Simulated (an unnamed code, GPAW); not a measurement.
# A K chain with a Se atom on top of one atom: transmission at several levels, part 3 of 3

Aim: T(E), conductance and thermopower of a K chain with a Se atom on top of one atom, and what cheaper settings cost in accuracy.

GPAW 26.7.0 and the unnamed code; unnamed-code plane waves; Landauer transmission by layers, zero bias (the session's first sound run).

So far, transmission at the Fermi level (one spin): step 2 (plane-wave reference (LDA)) 0.261; step 3 (GPAW, dzp, PBE, GPAW) 0.317; step 4 (single-zeta polarised basis, PBE, GPAW) 0.360; step 5 (minimal basis, PBE, GPAW) 0.329; step 6 (revPBE in the dzp basis: xc = "revPBE") 0.286.

### Step 9. Grid spacing 0.22, broadening 0.05

The real-space grid carries density and potential; a coarse one breaks translation symmetry along the lead and scatters electrons that should pass. The broadening keeps the Green's functions finite; too large a value absorbs electrons where channels are open and leaks them where none are.

This step: GPAW LCAO, PAW setups; Landauer transmission from Green's functions with principal layers (ASE), zero bias (GPAW 26.7.0).

Input file run.py:

```python
import json
import numpy as np
from ase import Atoms
from ase.transport.calculators import TransportCalculator
from gpaw import GPAW, FermiDirac
from gpaw.lcao.tools import get_lcao_hamiltonian
from scipy.linalg import eigh

# The junction with lead layers at both ends, along the third cell vector
device = Atoms(
    ['K', 'K', 'K', 'K', 'K', 'K', 'Se', 'K', 'K', 'K', 'K', 'K'],
    positions=[
        [4.50000, 4.50000, 2.05000],
        [4.50000, 4.50000, 6.15000],
        [4.50000, 4.50000, 10.25000],
        [4.50000, 4.50000, 14.35000],
        [4.50000, 4.50000, 18.45000],
        [4.50000, 4.50000, 22.55000],
        [7.44430, 4.50000, 22.55000],
        [4.50000, 4.50000, 26.65000],
        [4.50000, 4.50000, 30.75000],
        [4.50000, 4.50000, 34.85000],
        [4.50000, 4.50000, 38.95000],
        [4.50000, 4.50000, 43.05000]],
    cell=[[9.0, 0.0, 0.0], [0.0, 9.0, 0.0], [0.0, 0.0, 45.1]],
    pbc=True)

# One principal layer of the lead: the first 3 atoms of the device
lead = Atoms(
    ['K', 'K', 'K'],
    positions=[
        [4.50000, 4.50000, 2.05000],
        [4.50000, 4.50000, 6.15000],
        [4.50000, 4.50000, 10.25000]],
    cell=[[9.0, 0.0, 0.0], [0.0, 9.0, 0.0], [0.0, 0.0, 12.3]],
    pbc=True)

settings = dict(mode='lcao', basis='dzp', xc='PBE', h=0.22,
                occupations=FermiDirac(0.1), maxiter=250,
                mixer=dict(beta=0.1, nmaxold=8, weight=100.0),
                convergence=dict(density=0.0001))
energies = np.arange(-2, 2 + 1e-9, 0.05)
eta = 0.05
n1, n2 = 1, 1
# k and -k transmit alike, so half of the mesh across the current serves
mesh = [(i, j) for i in range(n1) for j in range(n2) if (i, j) <= (-i % n1, -j % n2)]
weights = np.array([1 if (i, j) == (-i % n1, -j % n2) else 2 for i, j in mesh]) / (n1 * n2)

# [... helper functions left out ...]
fermi_lead = ground_state(lead, (1, 1, 9), 'lead.txt')
fermi_device = ground_state(device, (1, 1, 2), 'device.txt')
# [... loop over the mesh left out, but for ...]
        # Shift the lead onto the potential of the device's first layer
        shift = ((H[:, 0, 0] - H0[:, 0, 0]) / S0[0, 0]).real.mean()
# [...]
kT = 8.617333e-5 * 200
bias = [0.1, 0.2, 0.5, 1.0, 1.5, 2.0]
# [... integrals and printing left out ...]
```

On the command line:

```bash
> OMP_NUM_THREADS=1 OPENBLAS_NUM_THREADS=2 python run.py
```

Output:

```text
basis functions: device 222, principal layer 57
Fermi level: lead -1.7160 eV, device -1.7723 eV; lead shifted by -0.0024 eV
largest coupling past the next layer 3.36e-07 eV, largest misfit of the first layer 0.018 eV
  E-E_F (eV)   T (one spin)  [channel counts left out]
    -2.000    7.4255e-06
    -1.950    7.3763e-06
    -1.900    7.3266e-06
    -1.850    7.2761e-06
    -1.800    7.2250e-06
    -1.750    7.1734e-06
    -1.700    7.1212e-06
    -1.650    7.0686e-06
    -1.600    7.0156e-06
    -1.550    6.9623e-06
    -1.500    6.9089e-06
    -1.450    6.8554e-06
    -1.400    6.8023e-06
    -1.350    6.7496e-06
    -1.300    6.6978e-06
    -1.250    6.6473e-06
[...]
1.650    4.5358e-02
     1.700    2.3120e-02
     1.750    1.0548e-02
     1.800    7.2726e-03
     1.850    6.9533e-03
     1.900    8.3900e-03
     1.950    1.3203e-02
     2.000    3.5906e-02
conductance at 200 K: 0.073203 G0 a cell; thermopower -13.6 uV/K
current from the zero-bias T(E) at 0.1 V: 0.56808 uA
current from the zero-bias T(E) at 0.2 V: 1.1418 uA
current from the zero-bias T(E) at 0.5 V: 2.9738 uA
current from the zero-bias T(E) at 1.0 V: 6.9633 uA
current from the zero-bias T(E) at 1.5 V: 12.334 uA
current from the zero-bias T(E) at 2.0 V: 19.032 uA
```

The run finished with changed settings (h = 0.22 and eta = 0.05); it serves as a test.

The two runs compared:

| quantity | this run | sound run | difference |
| --- | --- | --- | --- |
| conductance (G₀) | 0.073203 | 0.31768 | -0.244 |
| thermopower (μV/K) | -13.599 | -7.0662 | -6.53 |
| largest coupling past the next principal layer (eV) | 3.359e-7 | 3.359e-7 | 3.7e-11 |
| largest misfit of the first principal layer (eV) | 0.018087 | 0.018197 | -1.1e-4 |
| shift that aligns the lead (eV) | -0.0024200 | -0.0024242 | 4.2e-6 |
| transmission at the Fermi level (one spin) | 0.073131 | 0.31743 | -0.244 |

The two runs differ clearly in the transmission at the Fermi level (one spin): 0.0731 against 0.317.

### Step 10. Another change of settings

A last run, with other settings again.

run.py: that of step 9 with these lines changed.

```diff
@@ -37,4 +37,4 @@
 
-settings = dict(mode='lcao', basis='dzp', xc='PBE', h=0.22,
-                occupations=FermiDirac(0.1), maxiter=250,
+settings = dict(mode='lcao', basis='dzp', xc='PBE0', h=0.2,
+                occupations=FermiDirac(0.1), maxiter=75,
                 mixer=dict(beta=0.1, nmaxold=8, weight=100.0),
@@ -42,3 +42,3 @@
 energies = np.arange(-2, 2 + 1e-9, 0.05)
-eta = 0.05
+eta = 0.0001
 n1, n2 = 1, 1
```

Output:

```text
gpaw.dft.LegacyGPAWError
```

The input was rejected at the start.

The fault put into the input: an unknown or unserved functional (xc = "PBE0").

### Step 11. Results

* conductance: 0.318 G₀
* transmission at the Fermi level, mean of the spins: 0.317
* thermopower: -7.07 μV/K

In the dzp basis the junction conducts 0.318 G₀ at 200 K, with T = 0.317 a spin at the Fermi level; the sz basis reaches that conductance within 10 %. Plane waves (LDA) give T = 0.261 there. At the Fermi level one eigenchannel carries the current (0.32). The negative thermopower says that the thermally weighted transmission is larger above the Fermi level, as for electron-like transport. Measured against the first run (pw-lda), the nearest curve is that of dzp (r.m.s. 0.22) and the farthest that of szp (0.26). The geometry was built from estimated bond lengths and not relaxed, so the numbers describe this model structure. The run had no spin polarisation, so a magnetic state, which chains and small molecules with open shells often have, wasn't tested. An evenly spaced straight chain is an idealisation: free chains tend to dimerise, zigzag or, where a band edge lies near the Fermi level, turn magnetic. The currents use the zero-bias T(E) throughout, which holds only while the bias is small against the distance to the nearest feature. The energy step is wider than the thermal energy, so the conductance and thermopower rest on interpolation of T(E).

[Logs are printed without paths, hosts, clocks, repeated set-up lines and the standing remarks that a program may print on its own settings, such as how far it seeks lower states.]

[Hosts, paths, dates, database ids (printed as entryN), source tags and the programs' standing remarks are cut or masked in the printed files.]
